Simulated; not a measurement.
# Bare Al-Cu alloy nanowire along [110] (46 atoms): cost and accuracy of settings, part 2 of 2

Aim: see how far forces and energy of bare Al-Cu alloy nanowire along [110] (46 atoms) move when the settings change, and what each change costs. A setting counts as converged where the r.m.s. difference of forces stays under 1 % of the r.m.s. force.

Kohn-Sham DFT, PBE, PAW (set soft_2), plane waves.

The cell: 23 Cu and 23 Al. The cell is under 6 Å thick along one periodic direction. The host structure and its lattice constant were typed by rule, without a check against the phase diagram.

So far. Step 4 (Functional r2SCAN (500 eV)): Forces differ from the reference by 96 meV/Å r.m.s., 43 % of their size. It took 2.9 min and 13 cycles; the reference's time can't be set against it, since the two runs asked for unlike analyses. Step 5 (Cutoff 350 eV): Forces differ from the reference by 2.6 meV/Å r.m.s., 1.1 % of their size, over a tolerance of 1 %; the energy by +9.5 meV/atom.

**6. Accuracy high**

The program's preset is set to high. The cutoff stays at 420 eV, so this doesn't test the plane-wave basis.

Contents of input.yaml:

```yaml
crystal:
  lattice:
    - [21.15, 0.0, 0.0]
    - [0.0, 20.45513, 0.0]
    - [0.0, 0.0, 5.3566]
  atoms:
    [... the 46 atom lines of step 2 ...]
kpoints:
  mp_grid: { grid: [1, 1, 4] }
hamiltonian:
  xc: pbe
scf:
  occupations: { method: fermi_dirac, width: 0.1 }
output:
  forces: true
  populations: true
  dos:
    method: { smearing: { sigma: 0.15 } }
    de: 0.1
    projected: { site_lists: { Al: [Al], Cu: [Cu] } }
  eigenvalues: true
accuracy: high
```

On the command line:

```
$ dft run input.yaml --threads 4 --pin off --max-ram 8192MiB --backend cpu --events-out ev --progress --plain --runs-dir out
```

Numbers of over 12 decimals in the logs are rounded to 6 here.

What it wrote:

```text
[...]
Crystal: 46 atoms, lattice volume = 2317.404 Å³
Basis set: ecut = 420 eV, 45195 PW (Γ), exchange–correlation on 320×320×90 points (8 copies of the dense FFT grid, shifted against one another)
Bands: 304, of which v1, the nominal top of the filled ones, is band 253 counted from 1 (252 counted from 0)
Symmetry: 1 space group operations
[...]
k-points: 3 of 4 (time reversal used)
[...]
SCF iter   1: F=—  HF=-164732.789464 eV  |F-HF|=—  |Δ(HF+E_count)|=         —  Δρ=3.09e-3  dr2=1.62e0  ethr=1.77e-3  ⟨swp⟩=9.7  Hψ=4162  notcnv=0  defer=49
[...]
SCF iter  11: F=—  HF=-164732.716089 eV  |F-HF|=—  |Δ(HF+E_count)|=   1.14e-6  Δρ=2.85e-6  dr2=1.82e-7  ethr=1.13e-10  ⟨swp⟩=2.0  Hψ=1546  notcnv=0  defer=52
SCF iter  12: F=-164732.716089 eV  HF=-164732.716089 eV  |F-HF|=9.46e-8  |Δ(HF+E_count)|=   1.19e-7  Δρ=8.98e-7  dr2=1.99e-8  ethr=1.98e-11  ⟨swp⟩=23.0  Hψ=4105  notcnv=0
SCF 1 converged in 12 iterations: F = -164732.716089 eV  dr2 = 1.99e-8
[...]
SCF converged after 12 iterations
Free energy (F): -164732.716089 eV
[...]
Internal energy: -164732.146493 eV  (E = F + TS)
E sigma→0 (E₀):  -164732.431291 eV
Entropy (-TS):   -0.569596 eV (-12.383 meV/atom)
Fermi energy:    0.169428 eV
[...]
Σ components = -164732.716089   (vs F -164732.716089, Δ=0.00e0)
--- Forces (eV/Å), atoms counted from 1 ---
  atom   1  Cu     0.47319266    -0.33003691    -0.01406846
  atom   2  Cu     0.51925540    -0.34350398     0.01351351
  atom   3  Cu     0.50305248     0.38910563     0.00545530
  atom   4  Cu     0.52834046     0.35728749    -0.00502161
[...]
atom  46  Al     0.16155219    -0.15069829    -0.29880130
  max |Σ_I F_I| component: 2.15e-5 eV/Å
--- Band table (eV) ---
[...]
--- Löwdin populations: 46 sites ---
  site symbol       q [e]
     0     Cu     18.6674
     1     Cu     18.6615
     2     Cu     18.6679
[...]
45     Al      3.1326
  spilling = 0.007933 (of n_electrons = 506.000000)
```

Wall time 81 s (4 threads of AMD EPYC 9R14 (Zen 4), shared host); peak memory 4.5 GiB.

Forces differ from the reference by 0.001 meV/Å r.m.s., 6.0e-4 % of their size. The change had no effect here: energy, forces and cycles are those of the reference.

**7. Cutoff 250 eV**

The basis is cut, and this run measures the price in accuracy. It goes from 420 to 250 eV.

input.yaml: that of step 6 with these lines changed.

```diff
@@ -17,3 +17,3 @@
   dos:
-    method: { smearing: { sigma: 0.15 } }
+    method: { smearing: { sigma: 0.1 } }
     de: 0.1
@@ -21,2 +21,3 @@
   eigenvalues: true
-accuracy: high
+basis:
+  ecutwfc: "250 eV"
```

What it wrote:

```text
[...]
Crystal: 46 atoms, lattice volume = 2317.404 Å³
Basis set: ecut = 250 eV, 20763 PW (Γ), exchange–correlation on 240×216×60 points (8 copies of the dense FFT grid, shifted against one another)
Bands: 304, of which v1, the nominal top of the filled ones, is band 253 counted from 1 (252 counted from 0)
Symmetry: 1 space group operations
[...]
k-points: 3 of 4 (time reversal used)
[...]
SCF iter   1: F=—  HF=-164678.482832 eV  |F-HF|=—  |Δ(HF+E_count)|=         —  Δρ=1.62e-2  dr2=3.05e0  ethr=1.77e-3  ⟨swp⟩=9.7  Hψ=4102  notcnv=0  defer=47
[...]
SCF iter  13: F=-164672.464361 eV  HF=-164672.464360 eV  |F-HF|=1.14e-6  |Δ(HF+E_count)|=   2.36e-6  Δρ=2.23e-6  dr2=9.19e-8  ethr=1.98e-11  ⟨swp⟩=22.0  Hψ=4274  notcnv=0
SCF 1 converged in 13 iterations: F = -164672.464361 eV  dr2 = 9.19e-8
[...]
SCF converged after 13 iterations
Free energy (F): -164672.464361 eV
[...]
Internal energy: -164671.908413 eV  (E = F + TS)
E sigma→0 (E₀):  -164672.186387 eV
Entropy (-TS):   -0.555948 eV (-12.086 meV/atom)
Fermi energy:    0.152791 eV
[...]
--- Forces (eV/Å), atoms counted from 1 ---
  atom   1  Cu     0.27037011    -0.26706384    -0.01459248
  atom   2  Cu     0.30031230    -0.27038434     0.01221250
  atom   3  Cu     0.25599739     0.30155639     0.00709505
  atom   4  Cu     0.28758978     0.29276671    -0.00603325
  atom   5  Cu    -0.27808724    -0.10380418    -0.00527866
  atom   6  Cu    -0.27402594    -0.27268375     0.00396733
  atom   7  Al    -0.31096295    -0.33038157    -0.06604944
  atom   8  Al     0.16755699     0.27476623     0.26350233
  atom   9  Al    -0.29631849    -0.31145684     0.05279226
  atom  10  Cu    -0.05760396     0.12476443     0.06363310
  atom  11  Cu    -0.11680830    -0.09060864     0.06590581
  atom  12  Cu     0.20323203    -0.10256996    -0.05285151
  atom  13  Cu    -0.07745706    -0.07630171    -0.06270990
  atom  14  Cu     0.20846066     0.19625570     0.04415359
[...]
atom  45  Al     0.12069891     0.11205890     0.23485829
  atom  46  Al     0.22300794     0.00438305    -0.26371223
  max |Σ_I F_I| component: 3.55e-4 eV/Å
--- Band table (eV) ---
[...]
--- Löwdin populations: 46 sites ---
  site symbol       q [e]
     0     Cu     18.6750
     1     Cu     18.6715
     2     Cu     18.6781
[...]
45     Al      3.1236
  spilling = 0.007761 (of n_electrons = 506.000000)
```

Elapsed: 40 s, on 4 threads; peak memory 3.5 GiB.

Forces differ from the reference by 94 meV/Å r.m.s., 42 % of their size, far over a tolerance of 1 %; the energy by +1310 meV/atom. The setting is coarser than the default on purpose.

**8. Γ point alone**

Dropping to Γ tests how far the cell itself samples the zone.

input.yaml, the sections that differ from step 7:

```yaml
kpoints:
  mp_grid: { grid: [1, 1, 1] }
output:
  forces: true
  populations: intrinsic
  dos:
    method: { smearing: { sigma: 0.08 } }
    de: 0.1
    projected: { site_lists: { Al: [Al], Cu: [Cu] } }
  eigenvalues: true
# crystal, hamiltonian, scf: as in step 7
# basis: removed
```

What it wrote:

```text
[...]
Crystal: 46 atoms, lattice volume = 2317.404 Å³
Basis set: ecut = 420 eV, 45195 PW (Γ), exchange–correlation on 288×288×72 points (8 copies of the dense FFT grid, shifted against one another)
Bands: 304, of which v1, the nominal top of the filled ones, is band 253 counted from 1 (252 counted from 0)
Symmetry: 1 space group operations
[...]
k-points: 1
[...]
SCF iter   1: F=—  HF=-164727.779524 eV  |F-HF|=—  |Δ(HF+E_count)|=         —  Δρ=6.00e-3  dr2=6.73e0  ethr=1.77e-3  ⟨swp⟩=11.0  Hψ=1433  notcnv=0  defer=11
[...]
SCF iter  14: F=-164727.079021 eV  HF=-164727.079021 eV  |F-HF|=1.04e-7  |Δ(HF+E_count)|=   2.38e-7  Δρ=1.18e-6  dr2=4.19e-8  ethr=1.98e-11  ⟨swp⟩=20.0  Hψ=1358  notcnv=0
SCF 1 converged in 14 iterations: F = -164727.079021 eV  dr2 = 4.19e-8
[...]
SCF converged after 14 iterations
Free energy (F): -164727.079021 eV
[...]
Internal energy: -164726.446873 eV  (E = F + TS)
E sigma→0 (E₀):  -164726.762947 eV
Entropy (-TS):   -0.632148 eV (-13.742 meV/atom)
Fermi energy:    0.082346 eV
[...]
--- Forces (eV/Å), atoms counted from 1 ---
  atom   1  Cu     0.65479289    -0.17132298     0.00018662
  atom   2  Cu     0.67932307    -0.18353568    -0.00004599
  atom   3  Cu     0.66519013     0.21877232    -0.00851371
  atom   4  Cu     0.70211710     0.30772617     0.00453043
  atom   5  Cu    -0.15473984     0.17672786     0.02753547
  atom   6  Cu    -0.26930071    -0.04075552    -0.02390778
  atom   7  Al     0.11841126     0.20028099    -0.14675991
  atom   8  Al     0.20129628     0.19523980     0.27889802
  atom   9  Al     0.17453818     0.11248558     0.12849799
  atom  10  Cu    -0.00547864     0.03112107     0.03887141
  atom  11  Cu     0.17966258    -0.08003511     0.13004280
  atom  12  Cu     0.20416410    -0.13328351    -0.06493896
  atom  13  Cu     0.19303381    -0.03646125    -0.10420020
  atom  14  Cu     0.22891635     0.32459846     0.08570324
[...]
atom  45  Al    -0.23245233    -0.38188936     0.21818993
  atom  46  Al    -0.22286245    -0.51939147    -0.27039606
  max |Σ_I F_I| component: 1.12e-4 eV/Å
--- Band table (eV) ---
[...]
--- intrinsic populations: 46 sites ---
  site symbol       q [e]
     0     Cu     18.5878
     1     Cu     18.5647
     2     Cu     18.6296
[...]
45     Al      3.1400
  spilling = 0.000000 (of n_electrons = 506.000000)
```

Run time: 18 s. Hardware: 4 threads; peak memory 2.4 GiB.

Forces differ from the reference by 228 meV/Å r.m.s., 101 % of their size, far over a tolerance of 1 %; the energy by +123 meV/atom. The setting is coarser than the default on purpose.

**9. Cost against change**

Each row is set against the plane-wave reference (Kohn-Sham DFT, PBE, PAW (set soft_2), plane waves; r.m.s. force component 0.226 eV/Å). Energies are set beside the reference only for runs with its functional, potentials and electron count. Times are for 4 threads of AMD EPYC 9R14 (Zen 4), shared host. The reference's time includes grids, which some other runs skip.

| run | Δ force, r.m.s. (meV/Å) | share of r.m.s. force (%) | Δ energy (meV/atom) | cycles | time | host memory (GiB) |
| --- | --- | --- | --- | --- | --- | --- |
| reference | - | - | - | 12 | 95 s | 5.5 |
| dispersion D4 | 63.4 | 28.1 | - | 12 | 86 s | 5.5 |
| functional r2SCAN (500 eV) | 95.9 | 42.5 | - | 13 | 2.9 min | 6.4 |
| cutoff 350 eV | 2.57 | 1.14 | 9.49 | 12 | 62 s | 5.1 |
| accuracy high | 0.001 | 6.0e-4 | 0 | 12 | 81 s | 4.5 |
| cutoff 250 eV | 93.9 | 41.6 | 1310 | 13 | 40 s | 3.5 |
| Γ point alone | 228 | 101 | 123 | 14 | 18 s | 2.4 |

**10. The reference in detail**

With the settings judged, the reference run is read for its physics.

Neighbours are counted within 3.18 Å (Al-Al), 3.18 Å (Al-Cu), 3.18 Å (Cu-Cu).

Length of the force by element and coordination:

| element | coordination | atoms | mean length of the force (eV/Å) | spread | least | most |
| --- | --- | --- | --- | --- | --- | --- |
| Al | all | 23 | 0.392 | 0.111 | 0.203 | 0.581 |
| Al | 7 | 6 | 0.369 | 0.0635 | 0.264 | 0.478 |
| Al | 9 | 11 | 0.354 | 0.119 | 0.203 | 0.581 |
| Al | 12 | 6 | 0.485 | 0.0738 | 0.346 | 0.576 |
| Cu | all | 23 | 0.327 | 0.180 | 0.0583 | 0.638 |
| Cu | 7 | 6 | 0.579 | 0.0788 | 0.41 | 0.638 |
| Cu | 9 | 5 | 0.246 | 0.138 | 0.0621 | 0.414 |
| Cu | 12 | 12 | 0.235 | 0.0923 | 0.0583 | 0.388 |

Density of states as counts of states in windows of 1 eV (from the Fermi level), total and the larger projections:

| from (eV) | to (eV) | total | Cu d | Al p | Al s | Cu s |
| --- | --- | --- | --- | --- | --- | --- |
| -18 | -11 | 0.0 | 0.0 | 0.0 | 0.0 | 0.0 |
| -11 | -10 | 1.0 | 0.0 | 0.2 | 0.5 | 0.3 |
| -10 | -9 | 3.7 | 0.0 | 1.1 | 1.5 | 1.1 |
| -9 | -8 | 5.9 | 0.1 | 2.0 | 2.4 | 1.3 |
| -8 | -7 | 6.6 | 0.3 | 2.8 | 2.4 | 1.1 |
| -7 | -6 | 9.7 | 1.0 | 3.9 | 2.9 | 1.8 |
| -6 | -5 | 15.1 | 4.1 | 5.1 | 3.4 | 2.3 |
| -5 | -4 | 34.6 | 23.7 | 5.1 | 2.4 | 3.0 |
| -4 | -3 | 92.2 | 81.5 | 6.7 | 1.8 | 1.5 |
| -3 | -2 | 100.9 | 90.4 | 6.5 | 2.0 | 1.3 |
| -2 | -1 | 33.2 | 19.7 | 8.6 | 2.2 | 2.0 |
| -1 | 0 | 20.0 | 3.6 | 10.1 | 2.5 | 2.3 |
| 0 | 1 | 15.0 | 1.5 | 7.6 | 2.4 | 1.9 |
| 1 | 2 | 17.2 | 1.1 | 8.1 | 3.0 | 2.5 |
| 2 | 3 | 21.6 | 0.9 | 9.4 | 3.1 | 4.0 |
| 3 | 4 | 23.8 | 0.6 | 9.6 | 2.8 | 3.2 |

The stored curve holds about 323 of the 506 electrons; the rest, give or take the few that broadening carries across the Fermi level, lie in deeper levels below its range.

The levels nearest the highest filled one (over half full), pooled over k-points and spins:

| level less the highest filled one (eV) | occupation |
| --- | --- |
| -0.13 | 1.73 |
| -0.107 | 1.66 |
| -0.038 | 1.43 |
| -0.0185 | 1.34 |
| -0.011 | 1.31 |
| 0 | 1.26 |
| 0.0682 | 0.926 |
| 0.123 | 0.664 |
| 0.149 | 0.556 |
| 0.233 | 0.286 |
| 0.295 | 0.164 |
| 0.374 | 0.078 |

Electrostatic potential energy in the cb plane at fractional x = 0.494, with atoms of Al and Cu within 0.2 Å of it. With pseudopotentials it is smooth inside the atoms' cores, unlike the true potential.

Ten even steps from '0' (-46 eV) to '9' (5 eV), each cell a mean:
```
999999999999999
999999999999999
999999999999999
999999999999999
667899877899987
775788300068866
667898643589987
778999877889987
765787567668866
667898666678876
778999887899998
666788400168865
666898632379876
888999988899998
014898410169972
125898522379973
889999988999999
666898666678876
766787667668866
778999887899998
999999999999999
999999999999999
999999999999999
999999999999999
```
Columns run along c (5.4 Å; values clipped at the 3rd and 97th percentile), rows up along b (20.5 Å). Atoms in or near the plane, at fractional coordinates: Al at (0.03, 0.24), Al at (0.54, 0.24), Cu at (0.03, 0.37), Cu at (0.54, 0.37), Al at (0.04, 0.50), Cu at (0.54, 0.50), Al at (0.03, 0.63), Al at (0.53, 0.63), Al at (0.04, 0.77), Cu at (0.53, 0.76).

Valence density in the cb plane at fractional x = 0.494, with atoms of Al and Cu within 0.2 Å of it. It is the smooth field of the valence electrons, not physical close to the nuclei.

Ten steps, logarithmic in the rise over the least value, from '0' (0 e/Å³) to '9' (31 e/Å³), each cell a mean:
```
000000000000000
000000000000000
000000000000000
000000000000000
000000122100000
000111599721110
111101356411011
111000111110011
000111000011110
001111100011111
111000111110001
000111489621110
001111367521110
111000111110011
874111479621126
874111368521125
111000111100001
001111100011110
000111000011110
000000000000000
000000000000000
000000000000000
000000000000000
000000000000000
```
Columns run along c (5.4 Å), rows up along b (20.5 Å). Atoms in or near the plane, at fractional coordinates: Al at (0.03, 0.24), Al at (0.54, 0.24), Cu at (0.03, 0.37), Cu at (0.54, 0.37), Al at (0.04, 0.50), Cu at (0.54, 0.50), Al at (0.03, 0.63), Al at (0.53, 0.63), Al at (0.04, 0.77), Cu at (0.53, 0.76).

Forces differ by site in this geometry: Cu atoms with 7 neighbours bear 0.58 eV/Å on average, against 0.24 eV/Å for those with 12. Within 0.4 eV of the Fermi level the largest share is Al p (54 % of the projected weight).

**11. Distances and neighbours**

Bonds and neighbours are counted at the geometry of the runs.

Normalised to the volume that the atoms fill. g(r), total and by pair (bins of 0.1 Å):

| r (Å) | total | Al-Al | Al-Cu | Cu-Cu |
| --- | --- | --- | --- | --- |
| 2.35 | 0.00 | 0.00 | 0.00 | 0.00 |
| 2.45 | 0.23 | 0.00 | 0.00 | 0.94 |
| 2.55 | 2.94 | 0.00 | 0.42 | 10.90 |
| 2.65 | 12.20 | 6.98 | 14.80 | 12.20 |
| 2.75 | 5.26 | 9.92 | 4.81 | 1.49 |
| 2.85 | 0.95 | 3.11 | 0.35 | 0.00 |
| 2.95 | 0.00 | 0.00 | 0.00 | 0.00 |
| 3.05 | 0.00 | 0.00 | 0.00 | 0.00 |
| 3.15 | 0.00 | 0.00 | 0.00 | 0.00 |
| 3.25 | 0.00 | 0.00 | 0.00 | 0.00 |
| 3.35 | 0.00 | 0.00 | 0.00 | 0.00 |
| 3.45 | 0.00 | 0.00 | 0.00 | 0.00 |
| 3.55 | 0.27 | 0.00 | 0.33 | 0.43 |
| 3.65 | 0.78 | 0.00 | 0.61 | 1.88 |
| 3.75 | 1.92 | 1.18 | 2.07 | 2.36 |
| 3.85 | 1.26 | 1.31 | 1.59 | 0.56 |
| 3.95 | 0.14 | 0.18 | 0.18 | 0.00 |
| 4.05 | 0.13 | 0.51 | 0.00 | 0.00 |
| 4.15 | 0.00 | 0.00 | 0.00 | 0.00 |
| 4.25 | 0.00 | 0.00 | 0.00 | 0.00 |
| 4.35 | 0.14 | 0.00 | 0.00 | 0.58 |
| 4.45 | 1.32 | 0.00 | 1.39 | 2.50 |
| 4.55 | 3.09 | 1.07 | 2.72 | 5.86 |
| 4.65 | 5.04 | 4.73 | 6.04 | 3.35 |
| 4.75 | 1.39 | 2.84 | 1.29 | 0.12 |
| 4.85 | 0.27 | 0.83 | 0.12 | 0.00 |
| 4.95 | 0.06 | 0.23 | 0.00 | 0.00 |
| 5.05 | 0.00 | 0.00 | 0.00 | 0.00 |
| 5.15 | 0.39 | 0.00 | 0.21 | 1.15 |
| 5.25 | 0.93 | 0.80 | 0.55 | 1.81 |
| 5.35 | 2.09 | 3.55 | 1.02 | 2.79 |
| 5.45 | 0.42 | 0.66 | 0.51 | 0.00 |
| 5.55 | 0.20 | 0.18 | 0.32 | 0.00 |
| 5.65 | 0.13 | 0.17 | 0.00 | 0.34 |
| 5.75 | 0.29 | 0.00 | 0.21 | 0.75 |
| 5.85 | 1.09 | 0.40 | 1.17 | 1.62 |
| 5.95 | 2.30 | 1.40 | 2.54 | 2.74 |
| 6.05 | 1.31 | 1.97 | 1.63 | 0.00 |
| 6.15 | 0.22 | 0.37 | 0.26 | 0.00 |
| 6.25 | 0.07 | 0.14 | 0.04 | 0.07 |
| 6.35 | 0.15 | 0.14 | 0.14 | 0.21 |
| 6.45 | 0.45 | 0.07 | 0.37 | 0.99 |
| 6.55 | 0.55 | 0.58 | 0.58 | 0.45 |
| 6.65 | 0.22 | 0.44 | 0.19 | 0.06 |

Neighbours by pair of elements; one cutoff, the widest of the pairs' first minima of g(r), serves all pairs of this metal:

| pair A-B | cutoff (Å) | bonds | mean length (Å) | spread (Å) | shortest (Å) | B about A | A about B |
| --- | --- | --- | --- | --- | --- | --- | --- |
| Al-Al | 3.18 | 54 | 2.73 | 0.056 | 2.65 | 4.70 | 4.70 |
| Al-Cu | 3.18 | 105 | 2.67 | 0.047 | 2.57 | 4.57 | 4.57 |
| Cu-Cu | 3.18 | 63 | 2.61 | 0.061 | 2.42 | 5.48 | 5.48 |

How many atoms have how many bonded neighbours:

| element | mean | 7 | 9 | 12 |
| --- | --- | --- | --- | --- |
| Al | 9.26 | 6 | 11 | 6 |
| Cu | 10.0 | 6 | 5 | 12 |

By these cutoffs 48 % of Al atoms have 9 and 52 % of Cu atoms have 12 bonded neighbours.

A closer look about Cu37, which has 9 bonded neighbours where the commonest count for Cu is 12: 10 atoms, nearest first, numbered in the order of the input, with positions taken from that point.

| atom | x | y | z | distance (Å) | bonds | Fx | Fy | Fz (eV/Å) |
| --- | --- | --- | --- | --- | --- | --- | --- | --- |
| Cu37 | 0.00 | 0.00 | 0.00 | 0.00 | 9 | -0.05 | -0.04 | 0.02 |
| Al41 | 0.11 | 2.57 | 0.00 | 2.57 | 12 | -0.41 | -0.16 | 0.31 |
| Cu26 | -1.79 | 1.30 | -1.37 | 2.60 | 12 | -0.09 | 0.32 | 0.19 |
| Al20 | -1.79 | -1.35 | 1.34 | 2.61 | 9 | 0.31 | 0.46 | -0.09 |
| Al22 | -1.77 | -1.38 | -1.35 | 2.62 | 9 | 0.34 | 0.46 | 0.10 |
| Cu24 | -1.80 | 1.35 | 1.37 | 2.63 | 12 | 0.05 | 0.06 | -0.22 |
| Al40 | 2.01 | 1.11 | -1.36 | 2.67 | 7 | -0.26 | -0.40 | -0.07 |
| Cu39 | 0.00 | 0.07 | 2.67 | 2.67 | 9 | -0.01 | -0.41 | -0.02 |
| Al38 | 2.02 | 1.13 | 1.34 | 2.67 | 7 | -0.25 | -0.03 | 0.08 |
| Cu39 | 0.00 | 0.07 | -2.69 | 2.69 | 9 | -0.01 | -0.41 | -0.02 |

The column of bonds counts only the pairs Al-Al within 3.18 Å, Al-Cu within 3.18 Å, Cu-Cu within 3.18 Å; other neighbours, such as metal atoms beside each other in a compound, aren't counted, and periodic images can show an atom twice.

**12. Results**

| Quantity | Value |
| --- | --- |
| free energy per atom | -3581.1460 eV/atom |
| r.m.s. force component | 0.2257 eV/Å |
| wall time of the 7 DFT runs | 9.3 min |

In words: Tightening the reference moves its forces by 6.0e-4 % with the preset high at the same cutoff, within the tolerance. No finished run tests a higher cutoff or a denser k-mesh on its own, so convergence there is open, and in a cell without a clear gap sampling can be the largest error. Of the other numerical variants, cutoff 350 eV (1.1 %), cutoff 250 eV (42 %) and Γ point alone (101 %) lie over 1 %. Accuracy high had no effect here: forces stay within 0.002 meV/Å and the energy within 0.002 meV/atom. Among the changes of functional, dispersion, potentials or spin set against this reference, functional r2SCAN (500 eV) moves the forces most, by 96 meV/Å r.m.s. (43 %).

19 levels are partly filled, by over 2 % (on the run's k-points), as in a metal. Forces differ by site in this geometry: Cu atoms with 7 neighbours bear 0.58 eV/Å on average, against 0.24 eV/Å for those with 12. With the cutoffs above, 48 % of Al atoms have 9 and 52 % of Cu atoms have 12 bonded neighbours.

Caveats: The geometry was minimised with a classical potential and isn't relaxed at this level: its force components are 0.23 eV/Å r.m.s.

[Logs are printed without paths, hosts, clocks, repeated set-up lines and the standing remarks that a program may print on its own settings, such as how far it seeks lower states.]

[Hosts, paths, dates, database ids (printed as entryN), source tags and the programs' standing remarks are cut or masked in the printed files.]
